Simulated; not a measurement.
# From PBE to G0W0: SnS2 (1T monolayer)

How far does one-shot GW move the PBE gap of SnS2 (1T monolayer)?

Main program and level: unnamed code; PBE, then G0W0 on it, plane waves, PAW.

### 1. Starting point

The cell holds 3 atoms: 1 Sn and 2 S. Cell: a = 3.700 Å, b = 3.700 Å, c = 33.000 Å, α = 90.0°, β = 90.0°, γ = 120.0°. Vacuum lies along c.

Structure file:

```cif
data_structure
_symmetry_space_group_name_H-M 'P 1'
_symmetry_Int_Tables_number 1
_cell_length_a 3.7000
_cell_length_b 3.7000
_cell_length_c 33.0000
_cell_angle_alpha 90.000
_cell_angle_beta 90.000
_cell_angle_gamma 120.000
_cell_volume 391.24
loop_
_atom_site_label
_atom_site_type_symbol
_atom_site_fract_x
_atom_site_fract_y
_atom_site_fract_z
_atom_site_occupancy
Sn1 Sn 0.00000 0.00000 0.50000 1
S2 S 0.33333 0.66667 0.54394 1
S3 S 0.66667 0.33333 0.45606 1
```

The start is a generated structure, not a measured one. At the settings of the band run the largest force is still 0.07 eV/Å. The Coulomb interaction is cut off across the vacuum.

### 2. Relaxing the structure

Gaps follow bond lengths, so the structure is brought to rest first.

This step: DFT, PBE-D3(BJ), plane waves, PAW; PAW set soft_1.

Input file input.yaml:

```yaml
crystal:
  lattice:
    - [3.7, 0.0, 0.0]
    - [-1.85, 3.204293994, 0.0]
    - [0.0, 0.0, 33.0]
  atoms:
    - { symbol: Sn, position: [0.0, 0.0, 0.5] }
    - { symbol: S, position: [0.3333333333, 0.6666666667, 0.5439393939] }
    - { symbol: S, position: [0.6666666667, 0.3333333333, 0.4560606061] }
  periodic: [true, true, false]
kpoints:
  mp_grid: { grid: [6, 6, 1] }
hamiltonian:
  xc: pbe
  dispersion: d3bj
  pseudopotentials: { kind: paw, paw: { folder: soft_1 } }
scf:
  occupations: { method: fermi_dirac, width: 0.02 }
relax:
  f_tol: 0.01
  max_steps: 100
  cell: {}
```

On the command line:

```console
$ dft run input.yaml --threads 3 --pin off --max-ram 92160MiB --backend cuda --events-out ev --progress --plain --runs-dir out --devices 1 --max-vram 13GiB
```

Numbers of over 12 decimals in the logs are rounded to 6 here.

Log:

```text
GPUs: using 1 of 1 available (devices: 1).
Engine: dft, x86_64-unknown-linux-gnu
Pseudopotentials: kind: paw
Pseudopotential: Sn, paw, valence charge 14, recommended cutoff 420 eV (normal), soft_1/Sn.paw
Pseudopotential: S, paw, valence charge 6, recommended cutoff 420 eV (normal), soft_1/S.paw
Functional definition: PBE
  parameter kappa = 0.804
  parameter beta = 0.066725
  exchange = pbe_x(kappa = kappa, mu = beta*pi^2/3)
  correlation = pbe_c(beta = beta)
device memory: the entry about to start is reckoned to put 2.3 GiB on a device that reports 42.0 GiB free (of which the cap on the GPU budget leaves the run 13.0 GiB)
GPU FFT provider: cuFFT
GPU libraries: cuBLAS 13.8.2, cuFFT 12.4.0, cuSOLVER 12.3.4
Crystal: 3 atoms, lattice volume = 391.244 Å³
Basis set: ecut = 420 eV, 7683 PW (Γ), exchange–correlation on 50×50×450 points (8 copies of the dense FFT grid, shifted against one another)
Bands: 17, of which v1, the nominal top of the filled ones, is band 13 counted from 1 (12 counted from 0)
Symmetry: 12 space group operations
Space group: P-3m1 (ITA 164), of the structure as read, at distance tolerance 7.3e-5 Å
k-points: 7 of 36
Non-local potential: Sn, projectors of the file, l = 0: 2, l = 1: 2, l = 2: 2, l = 3: 1
Non-local potential: S, projectors of the file, l = 0: 2, l = 1: 2, l = 2: 1
PAW form: soft (Blöchl's): semilocal exchange-correlation on the pseudo side does not see the compensation charge
PAW one-centre angular grid: Sn, 590 points (default); XC on 64 Gauss nodes
PAW one-centre angular grid: S, 110 points (default); XC on 64 Gauss nodes
Initial density: superposition of atomic densities (neutral atoms: chi_scale 0, normalization atom)
Initial wavefunctions: pseudopotential atomic-orbital guess
GPU buffer pool allocated for 140625 grid points (all kernels)
GPU transforms: local potential and band sums: pruned to the plane-wave sphere, on 25×25×225
Functional: x = pbe(κ = 0.804, μ = 0.219515), c = pbe(β = 0.066725)
SCF iter   1: F=—  HF=-7830.767430 eV  |F-HF|=—  |Δ(HF+E_count)|=         —  Δρ=1.72e-2  dr2=1.84e0  ethr=3.10e-3  ⟨swp⟩=17.0  Hψ=1314  notcnv=0
preconditioner: auto → Resta (q_TF=auto, 1.736 Å⁻¹)  ε∞=1.4  [insulator: Δε(μ)=2.148 eV  Ē_g=15.630 eV  σ=0.020 eV  W_gap=1.00  n_scr=18 (ndim 8)  ℏωp=9.6 eV  f_vac=0.787  D(μ)=0.00/eV (n_scr^D=0)  ε∞_Penn≈1.4  vacuum switching on, ρ_ref=1.8e-2 e/Å³]
SCF iter   2: F=—  HF=-7830.260070 eV  |F-HF|=—  |Δ(HF+E_count)|=   5.07e-1  Δρ=7.23e-3  dr2=2.04e-1  ethr=3.10e-3  ⟨swp⟩=5.0  Hψ=395  notcnv=0
SCF iter   3: F=—  HF=-7830.229421 eV  |F-HF|=—  |Δ(HF+E_count)|=   3.06e-2  Δρ=3.54e-3  dr2=3.85e-2  ethr=7.84e-4  ⟨swp⟩=4.1  Hψ=273  notcnv=0
SCF iter   4: F=—  HF=-7830.227984 eV  |F-HF|=—  |Δ(HF+E_count)|=   1.44e-3  Δρ=1.38e-3  dr2=6.13e-3  ethr=1.48e-4  ⟨swp⟩=3.7  Hψ=288  notcnv=0
SCF iter   5: F=—  HF=-7830.227979 eV  |F-HF|=—  |Δ(HF+E_count)|=   5.53e-6  Δρ=2.37e-4  dr2=1.91e-4  ethr=2.36e-5  ⟨swp⟩=3.1  Hψ=219  notcnv=0
SCF iter   6: F=—  HF=-7830.228027 eV  |F-HF|=—  |Δ(HF+E_count)|=   4.83e-5  Δρ=5.55e-5  dr2=9.87e-6  ethr=7.35e-7  ⟨swp⟩=3.6  Hψ=291  notcnv=0
SCF iter   7: F=—  HF=-7830.228053 eV  |F-HF|=—  |Δ(HF+E_count)|=   2.59e-5  Δρ=6.39e-6  dr2=1.79e-7  ethr=3.80e-8  ⟨swp⟩=3.3  Hψ=278  notcnv=0
SCF iter   8: F=-7830.228053 eV  HF=-7830.228053 eV  |F-HF|=5.80e-9  |Δ(HF+E_count)|=   1.25e-7  Δρ=1.22e-6  dr2=5.21e-9  ethr=3.85e-10  ⟨swp⟩=8.0  Hψ=617  notcnv=0
SCF 1 converged in 8 iterations: F = -7830.228053 eV  dr2 = 5.21e-9
  greatest PAW one-centre occupation: 0.993 electrons in one spin orbital (limit 2), on the Sn atom at site 0 (counted from 0), in its partial waves of l = 2
relax step   1: F+E_penalty+E_count = -7830.22805290 eV  Δ(F+E_penalty+E_count) = +0.000e0 eV  max|allowed force component| = 2.246e-1 eV/Å  Δτ_max = 0.0000 Å  P = -0.394 N/m  Ω = 391.244 Å³  fix = [c, alpha, beta]  reactions: c +0.000 N/m  (8 SCF iters, dr2 threshold 1.00e-7 eV, accepted)
[...]
relax step   2: F+E_penalty+E_count = -7830.22189264 eV  Δ(F+E_penalty+E_count) = +6.160e-3 eV  max|allowed force component| = 4.099e-1 eV/Å  Δτ_max = 0.0752 Å  P = -0.415 N/m  Ω = 382.004 Å³  energy of the carried Pulay correction = +1.291e-4 eV  fix = [c, alpha, beta]  (7 SCF iters, dr2 threshold 3.00e-7 eV, rejected (line search))
[...]
relax step   3: F+E_penalty+E_count = -7830.23795521 eV  Δ(F+E_penalty+E_count) = -9.902e-3 eV  max|allowed force component| = 2.244e-2 eV/Å  Δτ_max = 0.0322 Å  P = -0.245 N/m  Ω = 385.917 Å³  energy of the carried Pulay correction = +7.403e-5 eV  fix = [c, alpha, beta]  reactions: c -0.000 N/m  (9 SCF iters, accepted)
[...]
relax step   4: F+E_penalty+E_count = -7830.23828565 eV  Δ(F+E_penalty+E_count) = -3.304e-4 eV  max|allowed force component| = 1.811e-2 eV/Å  Δτ_max = 0.0014 Å  P = -0.109 N/m  Ω = 384.806 Å³  energy of the carried Pulay correction = +8.961e-5 eV  fix = [c, alpha, beta]  reactions: c -0.000 N/m  (4 SCF iters, dr2 threshold 9.03e-8 eV, accepted)
[...]
relax step   5: F+E_penalty+E_count = -7830.23837228 eV  Δ(F+E_penalty+E_count) = -8.663e-5 eV  max|allowed force component| = 1.563e-4 eV/Å  Δτ_max = 0.0007 Å  P = -0.006 N/m  Ω = 384.199 Å³  energy of the carried Pulay correction = +9.813e-5 eV  fix = [c, alpha, beta]  reactions: c -0.000 N/m  (5 SCF iters, dr2 threshold 2.05e-8 eV, accepted)
[...]
relax step   6: F+E_penalty+E_count = -7830.23827795 eV  Δ(F+E_penalty+E_count) = +9.433e-5 eV  max|allowed force component| = 1.421e-4 eV/Å  Δτ_max = 0.0000 Å  P = -0.007 N/m  Ω = 384.199 Å³  fix = [c, alpha, beta]  reactions: c -0.000 N/m  stress off target by 6.62e-3 N/m on what of the cell is left free  SCF on the basis re-selected at this cell (its energy is not comparable with the rows above)  (7 SCF iters)
basis re-selected at this cell: Δ(F+E_penalty+E_count) = +9.433e-5 eV, ΔP = -0.001 N/m vs the last step (what re-selecting the basis moved, of the pressure what is left beyond the Pulay correction that the steps carried, after the strain that the cell walked since its last selection, with what the two solves' SCF thresholds leave and, on support functions, any second-order correction that the steps lacked; it is no m [...]
SCF converged after 7 iterations
Free energy (F): -7830.238278 eV
Harris-Foulkes:  -7830.238278 eV  (|F-HF|=2.73e-11)
Internal energy: -7830.238278 eV  (E = F + TS)
E sigma→0 (E₀):  -7830.238278 eV
Fermi energy:    -5.975366 eV
--- Per-component energies (eV) ---
  E_band       = -458.775715
  E_kinetic    = 378.613787
  E_local      = -37783.806778  (includes V_loc(G=0)·N_el)
  E_nonlocal   = 214.308886
  E_hartree    = 18661.188050
  E_xc         = -302.105690
  E_vxc        = -243.763105  (∫ρ·V_xc dr)
  E_paw        = -5589.122339  (= ΣΔE_a)
  E_vpaw       = -346.504843  (= ΣTr[D̂ρ^β])
  E_aug_tail   = 0.000294  (compensation charges beyond the density's cutoff)
  E_ewald      = 16591.380559
  E_disp       = -0.695046  (pairwise vdW)
  E_smearing   = -0.000000  (= −TS)
  E_closure    = -0.000000  (closes the sum)
  Σ components = -7830.238278   (vs F -7830.238278, Δ=0.00e0)
--- Forces (eV/Å), atoms counted from 1 ---
  atom   1  Sn     0.00000000    -0.00000000     0.00000000
  atom   2  S     -0.00000000     0.00000000    -0.00014207
  atom   3  S      0.00000000    -0.00000000     0.00014207
  max |Σ_I F_I| component: 2.10e-30 eV/Å
--- 2D stress c σ (N/m, compression-positive) ---
       -0.006617       0.000000      -0.000000
        0.000000      -0.006617      -0.000000
       -0.000000      -0.000000      -0.000000
  P = ½ c Tr σ = -0.0066 N/m
--- Band table (eV; the first three rows and the last of 7) ---
  k-point 0: bands = [... 9 lower, -7.2346, -7.2346, -6.8575, -6.8575, -4.3412, -2.9109, -1.3067, -1.3067]
  k-point 1: bands = [... 9 lower, -7.8804, -7.8321, -7.4903, -6.7704, -3.8203, -2.0746, -1.1094, -0.7319]
  k-point 2: bands = [... 9 lower, -8.7781, -8.6640, -7.2882, -6.9262, -4.6831, -1.8234, -0.5616, -0.1578]
  k-point 6: bands = [... 9 lower, -10.2949, -9.8864, -7.4119, -7.4119, -4.1044, -0.6365, -0.6365, 0.7777]
--- Relaxed structure (5 steps of the walk, 4 accepted, 1 SCFs on fresh bases) ---
  F+E_penalty+E_count = -7830.23827795 eV   max|allowed force component| = 1.421e-4 eV/Å   (the final SCF, on the basis selected at the relaxed cell)
  cell:  # Å, volume = 384.1994 Å³
    - [3.666537, 0.0, 0]
    - [-1.833269, 3.175314, 0]
    - [0, 0, 33.0]
  atoms:
    - { symbol: Sn, position: [0, 0, 0.500000] }
    - { symbol: S, position: [0.333333, 0.666667, 0.544938] }
    - { symbol: S, position: [0.666667, 0.333333, 0.455062] }
```

Wall time 25 s (1 × NVIDIA H100 80GB HBM3 (shared by 6 runs) with 3 threads of AMD EPYC 7R13 (Zen 3), shared host); peak memory 0.99 GiB.

The steps of the relaxation:

| step | energy less that of the first step (eV) | largest force component (eV/Å) | volume (Å³) |
| --- | --- | --- | --- |
| 1 | 0.0000 | 0.2246 | 391.24 |
| 2 | 0.0062 | 0.4099 | 382.00 |
| 3 | -0.0099 | 0.0224 | 385.92 |
| 4 | -0.0102 | 0.0181 | 384.81 |
| 5 | -0.0103 | 0.0002 | 384.20 |
| 6* | -0.0102 | 0.0001 | 384.20 |

Relaxation steps marked * repeat the geometry before them on a plane-wave basis chosen anew for their cell, so energy and pressure can jump there. Relaxation step 2 was tried and not accepted.

Forces are held to the 12 operations that the run works with; a distortion that breaks them can't arise in this run.

| cell as run | before | after | change |
| --- | --- | --- | --- |
| a (Å) | 3.700 | 3.667 | -0.9 % |
| b (Å) | 3.700 | 3.667 | -0.9 % |

The atoms that moved most (Å, along periodic axes as changes of fractional coordinates times the final cell, across vacuum about the mean position):

| atom | dx | dy | dz | length |
| --- | --- | --- | --- | --- |
| S2 | 0.000 | 0.000 | 0.033 | 0.033 |
| S3 | 0.000 | 0.000 | -0.033 | 0.033 |

The relaxed structure:

```cif
data_structure
_symmetry_space_group_name_H-M 'P 1'
_symmetry_Int_Tables_number 1
_cell_length_a 3.6665
_cell_length_b 3.6665
_cell_length_c 33.0000
_cell_angle_alpha 90.000
_cell_angle_beta 90.000
_cell_angle_gamma 120.000
_cell_volume 384.20
loop_
_atom_site_label
_atom_site_type_symbol
_atom_site_fract_x
_atom_site_fract_y
_atom_site_fract_z
_atom_site_occupancy
Sn1 Sn 0.00000 0.00000 0.50000 1
S2 S 0.33333 0.66667 0.54494 1
S3 S 0.66667 0.33333 0.45506 1
```

### 3. The PBE band structure

The cheap functional maps the bands first; the places of the edges decide which points the dearer methods must see.

This step: DFT, PBE, plane waves, PAW; PAW set soft_1.

The cell differs from the one that the last finished run ended in (c 33.000 → 29.100 Å).

Input file input.yaml:

```yaml
crystal:
  lattice:
    - [3.6665370503, 0.0, 0.0]
    - [-1.8332685251, 3.1753142295, 0.0]
    - [0.0, 0.0, 29.1]
  atoms:
    - { symbol: Sn, position: [0.0, 0.0, 0.5] }
    - { symbol: S, position: [0.3333333333, 0.6666666667, 0.5509605656] }
    - { symbol: S, position: [0.6666666667, 0.3333333333, 0.4490394344] }
  periodic: [true, true, false]
kpoints:
  mp_grid: { grid: [6, 6, 1] }
  band_path:
    path:
      - [0, 0, 0]
      - [0.5, 0, 0]
      - [0.3333333333333, 0.3333333333333, 0]
      - [0, 0, 0]
    npoints: 10
hamiltonian:
  xc: pbe
  pseudopotentials: { kind: paw, paw: { folder: soft_1 } }
scf:
  occupations: { method: fermi_dirac, width: 0.02 }
  n_extra_bands: 5
output:
  eigenvalues: true
  forces: true
  stress: true
  write_density: true
  write_potential: true
  elf: true
  volumetric_format: npy
```

Log:

```text
[...]
GPUs: using 1 of 1 available (devices: 1).
[...]
GPU FFT provider: cuFFT
GPU libraries: cuBLAS 13.8.2, cuFFT 12.4.0, cuSOLVER 12.3.4
Crystal: 3 atoms, lattice volume = 338.794 Å³
Basis set: ecut = 420 eV, 6577 PW (Γ), exchange–correlation on 50×50×400 points (8 copies of the dense FFT grid, shifted against one another)
Bands: 18, of which v1, the nominal top of the filled ones, is band 13 counted from 1 (12 counted from 0)
Symmetry: 12 space group operations
[...]
k-points: 7 of 36
[...]
GPU buffer pool allocated for 125000 grid points (all kernels)
[...]
SCF iter   1: F=—  HF=-7830.067152 eV  |F-HF|=—  |Δ(HF+E_count)|=         —  Δρ=1.83e-2  dr2=1.80e0  ethr=3.10e-3  ⟨swp⟩=16.4  Hψ=1367  notcnv=0
[...]
SCF iter   9: F=-7829.543229 eV  HF=-7829.543229 eV  |F-HF|=1.13e-8  |Δ(HF+E_count)|=   1.48e-7  Δρ=1.84e-6  dr2=1.18e-8  ethr=3.85e-10  ⟨swp⟩=27.0  Hψ=1583  notcnv=0
SCF 1 converged in 9 iterations: F = -7829.543229 eV  dr2 = 1.18e-8
[...]
NSCF: frozen V_eff on 31 k-points, pencils in batches of 32, up to order 80
SCF converged after 9 iterations
Free energy (F): -7829.543229 eV
[...]
Internal energy: -7829.543229 eV  (E = F + TS)
E sigma→0 (E₀):  -7829.543229 eV
Fermi energy:    -5.975205 eV
[...]
--- Forces (eV/Å), atoms counted from 1 ---
  atom   1  Sn     0.00000000     0.00000000     0.00000000
  atom   2  S     -0.00000000     0.00000000     0.07439745
  atom   3  S      0.00000000    -0.00000000    -0.07439745
  max |Σ_I F_I| component: 9.25e-18 eV/Å
--- 2D stress c σ (N/m, compression-positive) ---
        1.025013      -0.000000       0.000000
        0.000000       1.025013       0.000000
        0.000000       0.000000       0.000000
  P = ½ c Tr σ = 1.0250 N/m
--- Band table (eV; the first three rows and the last of 7) ---
  k-point 0: bands = [... 9 lower, -7.2344, -7.2344, -6.8573, -6.8573, -4.3410, -2.9108, -1.3066, -1.3066, ... 1 higher]
  k-point 1: bands = [... 9 lower, -7.8802, -7.8319, -7.4902, -6.7703, -3.8201, -2.0745, -1.1092 (-1.1092°), -0.7317, ... 1 higher]
  k-point 2: bands = [... 9 lower, -8.7780, -8.6638, -7.2880, -6.9260, -4.6829, -1.8232, -0.5615, -0.1577, ... 1 higher]
  k-point 6: bands = [... 9 lower, -10.2947, -9.8863, -7.4117, -7.4117, -4.1042, -0.6363, -0.6363, 0.7779, ... 1 higher]
  ° read free of the cell's end (the report's vacuum.weakly_bound_levels)
```

Run time: 9.3 s. Hardware: 1 × NVIDIA H100 80GB HBM3 (shared by 6 runs) with 3 threads; peak memory 1 GiB; 13 s of CPU time.

Numbers from this step:

* filled bands: 13
* gap: 1.572 eV
* valence top at: k = (0.150, 0.000, 0.000)
* conduction bottom at: M
* least direct gap: 1.831 eV
* cell height: 29.10 Å
* thickness between outer atoms: 2.966 Å
* ionisation potential (top face): 6.766 eV
* electron affinity (top face): 5.194 eV

The gap is indirect, with the least direct gap 0.26 eV higher.

The electronic bands at the labelled points (eV, zero at the top of the highest nominally filled band):

| point | band 10 | band 11 | band 12 | band 13 | band 14 | band 15 | band 16 | band 17 |
| --- | --- | --- | --- | --- | --- | --- | --- | --- |
| Γ | -0.47 | -0.47 | -0.09 | -0.09 | 2.42 | 3.85 | 5.46 | 5.46 |
| halfway | -1.69 | -1.54 | -0.61 | -0.07 | 2.59 | 4.92 | 6.20 | 6.42 |
| M | -2.21 | -2.02 | -0.51 | -0.26 | 1.57 | 4.78 | 6.32 | 6.35 |
| halfway | -3.01 | -2.31 | -0.72 | -0.47 | 2.32 | 5.79 | 6.18 | 6.66 |
| K | -3.53 | -3.12 | -0.65 | -0.65 | 2.66 | 6.13 | 6.13 | 7.54 |
| halfway | -2.65 | -1.27 | -0.80 | -0.34 | 2.89 | 5.58 | 5.93 | 6.34 |
| Γ | -0.47 | -0.47 | -0.09 | -0.09 | 2.42 | 3.85 | 5.46 | 5.46 |

Electrostatic potential energy in the ca plane at fractional y = 0.000, with atoms of Sn within 0.2 Å of it. With pseudopotentials it is smooth inside the atoms' cores, unlike the true potential.

Ten even steps from '0' (-26 eV) to '9' (0 eV), each cell a mean:
```
99999999999999999999740483047999999999999999
99999999999999999999861000168999999999999999
99999999999999999998875323678899999999999999
99999999999999999988777777777889999999999999
99999999999999999987778888877789999999999999
99999999999999999987778878877789999999999999
99999999999999999998877555778899999999999999
99999999999999999999873001378999999999999999
99999999999999999999850141058999999999999999
99999999999999999998730796037999999999999999
```
Columns run along c (16.0 Å, from fractional 0.20 to 0.75 of the cell; values clipped at the 3rd and 97th percentile), rows up along a (3.7 Å). Atoms in or near the plane, at fractional coordinates: Sn at (0.50, 0.00).

Valence density in the ca plane at fractional y = 0.000, with atoms of Sn within 0.2 Å of it. It is the smooth field of the valence electrons, not physical close to the nuclei.

Ten steps, logarithmic in the rise over the least value, from '0' (0 e/Å³) to '9' (11 e/Å³), each cell a mean:
```
00000000000000000000126898521000000000000000
00000000000000000001124676321100000000000000
00000000000000000011222333222110000000000000
00000000000000000012222222222210000000000000
00000000000000000122322111223211000000000000
00000000000000000112222111222211000000000000
00000000000000000012222222222210000000000000
00000000000000000001123454321100000000000000
00000000000000000000125787521000000000000000
00000000000000000000126999621000000000000000
```
Columns run along c (16.0 Å, from fractional 0.20 to 0.75 of the cell), rows up along a (3.7 Å). Atoms in or near the plane, at fractional coordinates: Sn at (0.50, 0.00).

(Continued in part 2 of 2.)

[Paths, hosts, dates, memory and timing lines, banners, echoed tables and standing remarks are left out of the program output.]

[Logs are printed without paths, hosts, clocks, repeated set-up lines and the standing remarks that a program may print on its own settings, such as how far it seeks lower states.]

[Runs of the session that timed out or met a known fault of the program may be left out.]

[Cells called generated may have been cut or substituted from an entry of the Crystallography Open Database or the Materials Project.]

[Hosts, paths, dates, database ids (printed as entryN), source tags and the programs' standing remarks are cut or masked in the printed files.]
